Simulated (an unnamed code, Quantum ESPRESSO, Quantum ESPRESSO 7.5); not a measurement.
# Re(0001), 4 layers, one monolayer of Se on hcp sites: vacuum level and surface dipole

Aim: the work function of each face of Re(0001), 4 layers, one monolayer of Se on hcp sites, and how it moves with functional, pseudopotentials and boundary condition.

Calculated with Quantum ESPRESSO 7.5; plane-wave DFT, PBE, GBRV ultrasoft pseudopotentials (geometry and cross-check by the unnamed code with PAW datasets; geometry under PBE).

### 1. The starting structure

The cell holds 5 atoms: 4 Re and 1 Se. Its edges and angles: a = 2.760 Å, b = 2.760 Å, c = 25.686 Å, α = 90.0°, β = 90.0°, γ = 60.0°. It derives from Re. Vacuum lies along c.

### 2. Relaxation with the unnamed code

The geometry comes first, from a plane-wave PAW code, so that the later runs on this slab share one structure.

input.yaml reads:

```yaml
crystal:
  lattice:
    - [2.76, 0.0, 0.0]
    - [1.38, 2.3902301144, 0.0]
    - [0.0, 0.0, 25.6861]
  atoms:
    - { symbol: Re, position: [0.6666666667, 0.6666666667, 0.3231319663] }
    - { symbol: Re, position: [0.0, 0.0, 0.409898739] }
    - { symbol: Re, position: [0.6666666667, 0.6666666667, 0.4966655117] }
    - { symbol: Re, position: [0.0, 0.0, 0.5834322844] }
    - { symbol: Se, position: [0.6666666667, 0.6666666667, 0.6687705884] }
kpoints:
  mp_grid: { grid: [12, 12, 1] }
hamiltonian:
  xc: pbe
scf:
  occupations: { method: fermi_dirac, width: 0.1 }
  convergence: { dr2_threshold: 1.0e-08 }
efield:
  axis: 3
  dipole_correction: true
  ramp_position: 0.97
  ramp_width: 0.04
relax:
  f_tol: 0.01
  constraints: [{ sites: [0, 1] }]
output:
  write_potential: true
  write_density: true
  volumetric_format: npy
```

Run with:

```console
$ dft run input.yaml --threads 4 --pin off --max-ram 8192MiB --backend cpu --events-out ev --progress --plain --runs-dir out
```

Numbers of over 12 decimals in the logs are rounded to 6 here.

The log of the run:

```text
Engine: dft, aarch64-unknown-linux-gnu
Pseudopotentials: kind: paw
Pseudopotential: Re, paw, valence charge 15, recommended cutoff 420 eV (normal), Re.paw
Pseudopotential: Se, paw, valence charge 16, recommended cutoff 420 eV (normal), Se.paw
Functional definition: PBE
  parameter kappa = 0.804
  parameter beta = 0.066725
  exchange = pbe_x(kappa = kappa, mu = beta*pi^2/3)
  correlation = pbe_c(beta = beta)
Crystal: 5 atoms, lattice volume = 169.452 Å³
Basis set: ecut = 420 eV, 3319 PW (Γ), exchange–correlation on 40×40×360 points (8 copies of the dense FFT grid, shifted against one another)
Bands: 46, of which v1, the nominal top of the filled ones, is band 38 counted from 1 (37 counted from 0)
Symmetry: 6 space group operations
Space group: P3m1 (ITA 156), of the structure as read, at distance tolerance 5.5e-5 Å
k-points: 19 of 144 (time reversal used)
Non-local potential: Re, projectors of the file, l = 0: 3, l = 1: 2, l = 2: 2, l = 3: 1
Non-local potential: Se, projectors of the file, l = 0: 2, l = 1: 2, l = 2: 3, l = 3: 1
PAW form: soft (Blöchl's): semilocal exchange-correlation on the pseudo side does not see the compensation charge
PAW one-centre angular grid: Re, 590 points (default); XC on 64 Gauss nodes
PAW one-centre angular grid: Se, 590 points (default); XC on 64 Gauss nodes
Initial density: superposition of atomic densities (neutral atoms: chi_scale 0, normalization atom), corrected by the library's trained network
Initial wavefunctions: pseudopotential atomic-orbital guess
Functional: x = pbe(κ = 0.804, μ = 0.219515), c = pbe(β = 0.066725)
SCF iter   1: F=—  HF=-48939.691992 eV  |F-HF|=—  |Δ(HF+E_count)|=         —  Δρ=1.51e-2  dr2=1.56e1  ethr=1.77e-3  p=0.085 e·Å  D=9.13e-2 V/Å  ΔV_dip=-2.34 eV  dr2_dipole=8.76e0  V_vac-E_F(+/−)=2.97/5.31 eV  ⟨swp⟩=8.0  Hψ=3894  notcnv=0
efield: sawtooth ramp at fractional position 0.9700 (set: `efield.ramp_position`, or a place that a band, a saddle search or an elastic batch's reference lends), width 0.0400; the density the first Hamiltonian is built on has a dipole p = 0.085 e·Å; the dipole correction subtracts the counter field D = 9.13e-2 V/Å, which shifts the + side's vacuum level by -2.34 eV against the − side's; the planar-averaged density in the ramp window peaks in size at 2.4e-5 e/Å³
preconditioner: auto → LDOS  [metal: Δε(μ)=0.019 eV  Ē_g=6.256 eV  σ=0.100 eV  W_gap=0.05  n_scr=18 (ndim 8)  ℏωp=16.6 eV  f_vac=0.513  D(μ)=3.95/eV (n_scr^D=16)  β→1.0]
SCF iter   2: F=—  HF=-48939.494294 eV  |F-HF|=—  |Δ(HF+E_count)|=   1.98e-1  Δρ=5.32e-3  dr2=2.57e-1  ethr=1.77e-3  p=0.052 e·Å  D=5.58e-2 V/Å  ΔV_dip=-1.43 eV  dr2_dipole=3.20e-2  V_vac-E_F(+/−)=3.63/5.06 eV  ⟨swp⟩=2.0  Hψ=1291  notcnv=0  defer=2
SCF iter   3: F=—  HF=-48939.483571 eV  |F-HF|=—  |Δ(HF+E_count)|=   1.07e-2  Δρ=3.06e-3  dr2=7.37e-2  ethr=3.39e-4  p=0.049 e·Å  D=5.26e-2 V/Å  ΔV_dip=-1.35 eV  dr2_dipole=5.81e-4  V_vac-E_F(+/−)=3.72/5.07 eV  ⟨swp⟩=2.7  Hψ=1632  notcnv=0  defer=3
SCF iter   4: F=—  HF=-48939.471723 eV  |F-HF|=—  |Δ(HF+E_count)|=   1.18e-2  Δρ=3.96e-4  dr2=9.53e-4  ethr=9.69e-5  p=0.052 e·Å  D=5.52e-2 V/Å  ΔV_dip=-1.42 eV  dr2_dipole=3.53e-4  V_vac-E_F(+/−)=3.64/5.06 eV  ⟨swp⟩=2.4  Hψ=1413  notcnv=0  defer=3
SCF iter   5: F=—  HF=-48939.471665 eV  |F-HF|=—  |Δ(HF+E_count)|=   5.78e-5  Δρ=1.27e-4  dr2=5.81e-5  ethr=1.25e-6  p=0.051 e·Å  D=5.46e-2 V/Å  ΔV_dip=-1.40 eV  dr2_dipole=1.66e-5  V_vac-E_F(+/−)=3.65/5.05 eV  ⟨swp⟩=2.8  Hψ=1511  notcnv=0  defer=3
SCF iter   6: F=—  HF=-48939.471691 eV  |F-HF|=—  |Δ(HF+E_count)|=   2.62e-5  Δρ=4.62e-5  dr2=1.31e-5  ethr=7.64e-8  p=0.051 e·Å  D=5.45e-2 V/Å  ΔV_dip=-1.40 eV  dr2_dipole=9.58e-7  V_vac-E_F(+/−)=3.64/5.04 eV  ⟨swp⟩=2.6  Hψ=1503  notcnv=0  defer=3
SCF iter   7: F=—  HF=-48939.471695 eV  |F-HF|=—  |Δ(HF+E_count)|=   4.06e-6  Δρ=1.55e-5  dr2=9.78e-7  ethr=1.72e-8  p=0.051 e·Å  D=5.45e-2 V/Å  ΔV_dip=-1.40 eV  dr2_dipole=2.83e-7  V_vac-E_F(+/−)=3.64/5.04 eV  ⟨swp⟩=2.4  Hψ=1245  notcnv=0  defer=3
SCF iter   8: F=—  HF=-48939.471695 eV  |F-HF|=—  |Δ(HF+E_count)|=   3.67e-7  Δρ=4.61e-6  dr2=6.67e-8  ethr=1.29e-9  p=0.051 e·Å  D=5.45e-2 V/Å  ΔV_dip=-1.40 eV  dr2_dipole=1.23e-9  V_vac-E_F(+/−)=3.64/5.04 eV  ⟨swp⟩=2.5  Hψ=1270  notcnv=0  defer=2
SCF iter   9: F=-48939.471695 eV  HF=-48939.471695 eV  |F-HF|=2.48e-8  |Δ(HF+E_count)|=   9.77e-8  Δρ=1.41e-6  dr2=2.22e-9  ethr=1.32e-11  p=0.051 e·Å  D=5.45e-2 V/Å  ΔV_dip=-1.40 eV  dr2_dipole=6.94e-14  V_vac-E_F(+/−)=3.64/5.04 eV  ⟨swp⟩=11.1  Hψ=6581  notcnv=0
SCF 1 converged in 9 iterations: F = -48939.471695 eV  dr2 = 2.22e-9
  greatest PAW one-centre occupation: 1.000 electrons in one spin orbital (limit 2), on the Se atom at site 4 (counted from 0), in its partial waves of l = 2
relax step   1: F+E_penalty+E_count = -48939.47169498 eV  Δ(F+E_penalty+E_count) = +0.000e0 eV  max|allowed force component| = 9.510e-1 eV/Å  Δτ_max = 0.0000 Å  (9 SCF iters, accepted)
Initial density: handed on by an earlier stage of this run
Initial wavefunctions: those handed on with the density
iter 1 solved again at ethr=1.02e-3 eV; its pass at ethr=3.10e-3 eV (dr2=7.75e-1 eV) is discarded
SCF iter   1: F=—  HF=-48939.611014 eV  |F-HF|=—  |Δ(HF+E_count)|=         —  Δρ=9.83e-3  dr2=7.84e-1  ethr=1.02e-3  p=0.051 e·Å  D=5.45e-2 V/Å  ΔV_dip=-1.40 eV  dr2_dipole=2.28e-3  V_vac-E_F(+/−)=3.67/5.07 eV  ⟨swp⟩=1.3  Hψ=3549  notcnv=0  defer=1
efield: sawtooth ramp at fractional position 0.9700 (set: `efield.ramp_position`, or a place that a band, a saddle search or an elastic batch's reference lends), width 0.0400; the density the first Hamiltonian is built on has a dipole p = 0.051 e·Å; the dipole correction subtracts the counter field D = 5.45e-2 V/Å, which shifts the + side's vacuum level by -1.40 eV against the − side's; the planar-averaged density in the ramp window peaks in size at 1.2e-5 e/Å³
preconditioner: auto → LDOS  [metal: Δε(μ)=0.033 eV  Ē_g=6.392 eV  σ=0.100 eV  W_gap=0.08  n_scr=18 (ndim 8)  ℏωp=16.6 eV  f_vac=0.520  D(μ)=3.71/eV (n_scr^D=16)  β→1.0]
SCF iter   2: F=—  HF=-48939.583743 eV  |F-HF|=—  |Δ(HF+E_count)|=   2.73e-2  Δρ=5.61e-3  dr2=2.97e-1  ethr=1.02e-3  p=0.064 e·Å  D=6.87e-2 V/Å  ΔV_dip=-1.76 eV  dr2_dipole=1.95e-2  V_vac-E_F(+/−)=3.37/5.14 eV  ⟨swp⟩=2.9  Hψ=1400  notcnv=0  defer=1
SCF iter   3: F=—  HF=-48939.559423 eV  |F-HF|=—  |Δ(HF+E_count)|=   2.43e-2  Δρ=1.82e-3  dr2=2.38e-2  ethr=3.91e-4  p=0.061 e·Å  D=6.51e-2 V/Å  ΔV_dip=-1.67 eV  dr2_dipole=4.19e-5  V_vac-E_F(+/−)=3.47/5.14 eV  ⟨swp⟩=2.2  Hψ=1398  notcnv=0  defer=1
[...]
SCF iter   4: F=—  HF=-48939.613485 eV  |F-HF|=—  |Δ(HF+E_count)|=   1.06e-3  Δρ=3.32e-4  dr2=7.11e-4  ethr=3.71e-6  p=0.061 e·Å  D=6.51e-2 V/Å  ΔV_dip=-1.67 eV  dr2_dipole=3.02e-5  V_vac-E_F(+/−)=3.44/5.11 eV  ⟨swp⟩=3.0  Hψ=1633  notcnv=0  defer=4
SCF iter   5: F=—  HF=-48939.613408 eV  |F-HF|=—  |Δ(HF+E_count)|=   7.67e-5  Δρ=1.46e-4  dr2=1.44e-4  ethr=9.35e-7  p=0.061 e·Å  D=6.47e-2 V/Å  ΔV_dip=-1.66 eV  dr2_dipole=1.00e-5  V_vac-E_F(+/−)=3.44/5.10 eV  ⟨swp⟩=2.1  Hψ=1141  notcnv=0  defer=4
SCF iter   6: F=—  HF=-48939.613391 eV  |F-HF|=—  |Δ(HF+E_count)|=   1.67e-5  Δρ=2.97e-5  dr2=7.54e-6  ethr=1.90e-7  p=0.060 e·Å  D=6.45e-2 V/Å  ΔV_dip=-1.66 eV  dr2_dipole=5.62e-7  V_vac-E_F(+/−)=3.44/5.10 eV  ⟨swp⟩=2.0  Hψ=1188  notcnv=0  defer=4
SCF iter   7: F=—  HF=-48939.613411 eV  |F-HF|=—  |Δ(HF+E_count)|=   2.01e-5  Δρ=8.07e-6  dr2=3.28e-7  ethr=9.92e-9  p=0.060 e·Å  D=6.45e-2 V/Å  ΔV_dip=-1.66 eV  dr2_dipole=4.56e-9  V_vac-E_F(+/−)=3.44/5.10 eV  ⟨swp⟩=2.6  Hψ=1595  notcnv=0  defer=3
SCF iter   8: F=—  HF=-48939.613411 eV  |F-HF|=—  |Δ(HF+E_count)|=   4.93e-8  Δρ=2.75e-6  dr2=2.02e-8  ethr=4.31e-10  p=0.060 e·Å  D=6.45e-2 V/Å  ΔV_dip=-1.66 eV  dr2_dipole=3.50e-9  V_vac-E_F(+/−)=3.44/5.10 eV  ⟨swp⟩=2.6  Hψ=1571  notcnv=0  defer=3
SCF iter   9: F=-48939.613411 eV  HF=-48939.613411 eV  |F-HF|=4.20e-9  |Δ(HF+E_count)|=   4.42e-8  Δρ=7.45e-7  dr2=2.00e-9  ethr=1.32e-11  p=0.060 e·Å  D=6.44e-2 V/Å  ΔV_dip=-1.66 eV  dr2_dipole=2.22e-10  V_vac-E_F(+/−)=3.44/5.10 eV  ⟨swp⟩=10.7  Hψ=6495  notcnv=0
SCF 3 converged in 9 iterations: F = -48939.613411 eV  dr2 = 2.00e-9
relax step   3: F+E_penalty+E_count = -48939.61341126 eV  Δ(F+E_penalty+E_count) = -5.882e-2 eV  max|allowed force component| = 4.393e-1 eV/Å  Δτ_max = 0.0902 Å  (9 SCF iters, accepted)
[...]
relax step   4: F+E_penalty+E_count = -48939.61925045 eV  Δ(F+E_penalty+E_count) = -5.839e-3 eV  max|allowed force component| = 1.023e-1 eV/Å  Δτ_max = 0.0363 Å  (7 SCF iters, accepted)
SCF iter   1: F=—  HF=-48939.619780 eV  |F-HF|=—  |Δ(HF+E_count)|=         —  Δρ=4.55e-4  dr2=1.72e-3  ethr=2.13e-5  p=0.061 e·Å  D=6.49e-2 V/Å  ΔV_dip=-1.67 eV  dr2_dipole=5.97e-5  V_vac-E_F(+/−)=3.43/5.10 eV  ⟨swp⟩=2.1  Hψ=1574  notcnv=0  defer=3
efield: sawtooth ramp at fractional position 0.9700 (set: `efield.ramp_position`, or a place that a band, a saddle search or an elastic batch's reference lends), width 0.0400; the density the first Hamiltonian is built on has a dipole p = 0.061 e·Å; the dipole correction subtracts the counter field D = 6.49e-2 V/Å, which shifts the + side's vacuum level by -1.67 eV against the − side's; the planar-averaged density in the ramp window peaks in size at 1.2e-5 e/Å³
preconditioner: auto → LDOS  [metal: Δε(μ)=0.036 eV  Ē_g=6.404 eV  σ=0.100 eV  W_gap=0.09  n_scr=18 (ndim 8)  ℏωp=16.6 eV  f_vac=0.522  D(μ)=3.51/eV (n_scr^D=14)  β→1.0]
SCF iter   2: F=—  HF=-48939.619722 eV  |F-HF|=—  |Δ(HF+E_count)|=   5.77e-5  Δρ=2.88e-4  dr2=4.42e-4  ethr=2.27e-6  p=0.060 e·Å  D=6.44e-2 V/Å  ΔV_dip=-1.65 eV  dr2_dipole=1.51e-5  V_vac-E_F(+/−)=3.45/5.10 eV  ⟨swp⟩=2.3  Hψ=1378  notcnv=0  defer=3
SCF iter   3: F=—  HF=-48939.619629 eV  |F-HF|=—  |Δ(HF+E_count)|=   9.31e-5  Δρ=6.19e-5  dr2=2.36e-5  ethr=5.81e-7  p=0.061 e·Å  D=6.48e-2 V/Å  ΔV_dip=-1.67 eV  dr2_dipole=1.48e-6  V_vac-E_F(+/−)=3.43/5.10 eV  ⟨swp⟩=3.4  Hψ=1708  notcnv=0  defer=3
SCF iter   4: F=—  HF=-48939.619634 eV  |F-HF|=—  |Δ(HF+E_count)|=   5.15e-6  Δρ=1.53e-5  dr2=1.75e-6  ethr=3.10e-8  p=0.061 e·Å  D=6.48e-2 V/Å  ΔV_dip=-1.66 eV  dr2_dipole=2.31e-7  V_vac-E_F(+/−)=3.44/5.10 eV  ⟨swp⟩=2.5  Hψ=1381  notcnv=0  defer=3
SCF iter   5: F=—  HF=-48939.619633 eV  |F-HF|=—  |Δ(HF+E_count)|=   1.84e-6  Δρ=5.80e-6  dr2=2.37e-7  ethr=2.31e-9  p=0.061 e·Å  D=6.47e-2 V/Å  ΔV_dip=-1.66 eV  dr2_dipole=4.64e-8  V_vac-E_F(+/−)=3.44/5.10 eV  ⟨swp⟩=2.4  Hψ=1432  notcnv=0  defer=3
SCF iter   6: F=-48939.619633 eV  HF=-48939.619633 eV  |F-HF|=1.06e-8  |Δ(HF+E_count)|=   8.02e-8  Δρ=1.69e-6  dr2=5.01e-9  ethr=1.32e-11  p=0.061 e·Å  D=6.47e-2 V/Å  ΔV_dip=-1.66 eV  dr2_dipole=6.40e-10  V_vac-E_F(+/−)=3.44/5.10 eV  ⟨swp⟩=9.6  Hψ=7164  notcnv=0
SCF 5 converged in 6 iterations: F = -48939.619633 eV  dr2 = 5.01e-9
relax step   5: F+E_penalty+E_count = -48939.61963265 eV  Δ(F+E_penalty+E_count) = -3.822e-4 eV  max|allowed force component| = 5.719e-3 eV/Å  Δτ_max = 0.0070 Å  (6 SCF iters, accepted)
NSCF: frozen V_eff on 19 k-points
the band table was solved once a step of the walk had ended and its energy, with any forces and stress, was formed, with the checks that follow a solve (4053 applications of the Hamiltonian). They found nothing against the state; the energy, forces and stress were not computed again (output.eigenvalues in the input reference)
WARN: The input density's exchange-correlation potential varies sharply where the density is thin. Do not read a vacuum level from v_tot or v_xc, or from such a field of the output density. On a cell that repeats whose density bears no net charge and no dipole along the vacuum's axis use v_es (v_loc + v_h of the components); under efield.dipole_correction with no amplitude use v_es + v_field, which holds any external [...]
SCF converged after 6 iterations
Free energy (F): -48939.619633 eV
Harris-Foulkes:  -48939.619633 eV  (|F-HF|=1.06e-8)
Internal energy: -48939.502711 eV  (E = F + TS)
E sigma→0 (E₀):  -48939.561172 eV
Entropy (-TS):   -0.116921 eV (-23.384 meV/atom)
Fermi energy:    7.585739 eV
Dipole field:    D = 0.064768 V/Å  (p = 0.060652 e·Å, saw-weighted, corrected)
Work function:   Φ+ = 3.4352 eV   Φ− = 5.0989 eV
Levels:          The Fermi level and band energies are counted from a zero that moves with the ramp; work functions are not
--- Per-component energies (eV) ---
  E_band       = -1697.670785
  E_kinetic    = 2286.135541
  E_local      = -118125.578376  (includes V_loc(G=0)·N_el)
  E_nonlocal   = -398.514489
  E_hartree    = 58106.471118
  E_xc         = -1720.874048
  E_vxc        = -1315.617749  (∫ρ·V_xc dr)
  E_paw        = -36548.205440  (= ΣΔE_a)
  E_vpaw       = -356.096541  (= ΣTr[D̂ρ^β])
  E_aug_tail   = -0.000890  (compensation charges beyond the density's cutoff)
  E_efield     = 0.001964  (sawtooth field / dipole correction)
  E_vefield    = -0.949967  (∫n·V_field dr)
  E_ewald      = 47461.061908
  E_smearing   = -0.116921  (= −TS)
  E_closure    = -0.000000  (closes the sum)
  Σ components = -48939.619633   (vs F -48939.619633, Δ=0.00e0)
--- Forces (eV/Å), atoms counted from 1 ---
  atom   1  Re     0.00000000    -0.00000000     0.90396657
  atom   2  Re    -0.00000000     0.00000000    -0.90189841
  atom   3  Re    -0.00000000    -0.00000000    -0.00031899
  atom   4  Re     0.00000000     0.00000000     0.00395650
  atom   5  Se    -0.00000000    -0.00000000    -0.00571898
  max |Σ_I F_I| component: 1.33e-5 eV/Å
--- Band table (eV; the first three rows and the last of 19) ---
  k-point 0: bands = [... 34 lower, 6.1438, 6.1438, 6.5826, 6.5826, 7.7116, 7.7789, 7.7789, 8.8900, ... 4 higher]
  k-point 1: bands = [... 34 lower, 6.0287, 6.3665, 6.5151, 6.7851, 7.2424, 7.5932, 7.6037, 8.7683, ... 4 higher]
  k-point 2: bands = [... 34 lower, 6.2995, 6.4767, 6.5876, 6.9307, 7.0807, 7.3436, 7.6785, 8.5601, ... 4 higher]
  k-point 18: bands = [... 34 lower, 5.9862, 6.0142, 6.1091, 7.3068, 8.0259, 9.6500, 9.6614, 9.7448, ... 4 higher]
--- Relaxed structure (5 steps of the walk, 5 accepted, 0 SCFs on fresh bases) ---
  F+E_penalty+E_count = -48939.61963265 eV   max|allowed force component| = 5.719e-3 eV/Å
  atoms:
    - { symbol: Re, position: [0.666667, 0.666667, 0.323132] }
    - { symbol: Re, position: [-2.22044604937956e-17, -2.2204460493795604e-17, 0.409899] }
    - { symbol: Re, position: [0.666667, 0.666667, 0.498551] }
    - { symbol: Re, position: [-2.1121046186068458e-17, -2.2204460493795597e-17, 0.584481] }
    - { symbol: Se, position: [0.666667, 0.666667, 0.660777] }
```

Wall time 21 s (4 threads of Arm Neoverse V1, shared host); peak memory 0.53 GiB.

The steps of the relaxation:

```tsv
step	energy less that of the first step (eV)	largest force component (eV/Å)
1	0.0000	0.9510
2	-0.0829	1.3831
3	-0.1417	0.4393
4	-0.1476	0.1023
5	-0.1479	0.0057
```

Forces are held to the 6 operations that the run works with; a distortion that breaks them can't arise in this run.

The atoms that moved most (Å):

```tsv
atom	dx	dy	dz	length
Se5	0.000	0.000	-0.205	0.205
Re3	0.000	0.000	0.048	0.048
Re4	0.000	0.000	0.027	0.027
```

The relaxation lowers the energy by 30 meV an atom. Held were the atoms numbered 1 and 2; the forces quoted are those on the free ones.

Read from the output:

| Item | Value |
| --- | --- |
| free energy | -48939.6196 eV |
| energy at zero smearing | -48939.5612 eV |
| smearing term TS | 0.1169 eV |
| Fermi energy | 7.586 eV |
| symmetry operations | 6 |
| work function of the upper face | 3.435 eV |
| work function of the lower face | 5.099 eV |
| dipole along the normal | 0.06065 e·Å |

(Part 1 of 6 ends here.)

[Logs are printed without paths, hosts, clocks, repeated set-up lines and the standing remarks that a program may print on its own settings, such as how far it seeks lower states.]

[Hosts, paths, dates, database ids (printed as entryN), source tags and the programs' standing remarks are cut or masked in the printed files.]

[Maps of the electrostatic potential energy from the unnamed code leave out the sawtooth potential of an applied field or a dipole correction, so their vacuum need not be flat; planar profiles and work functions include it.]
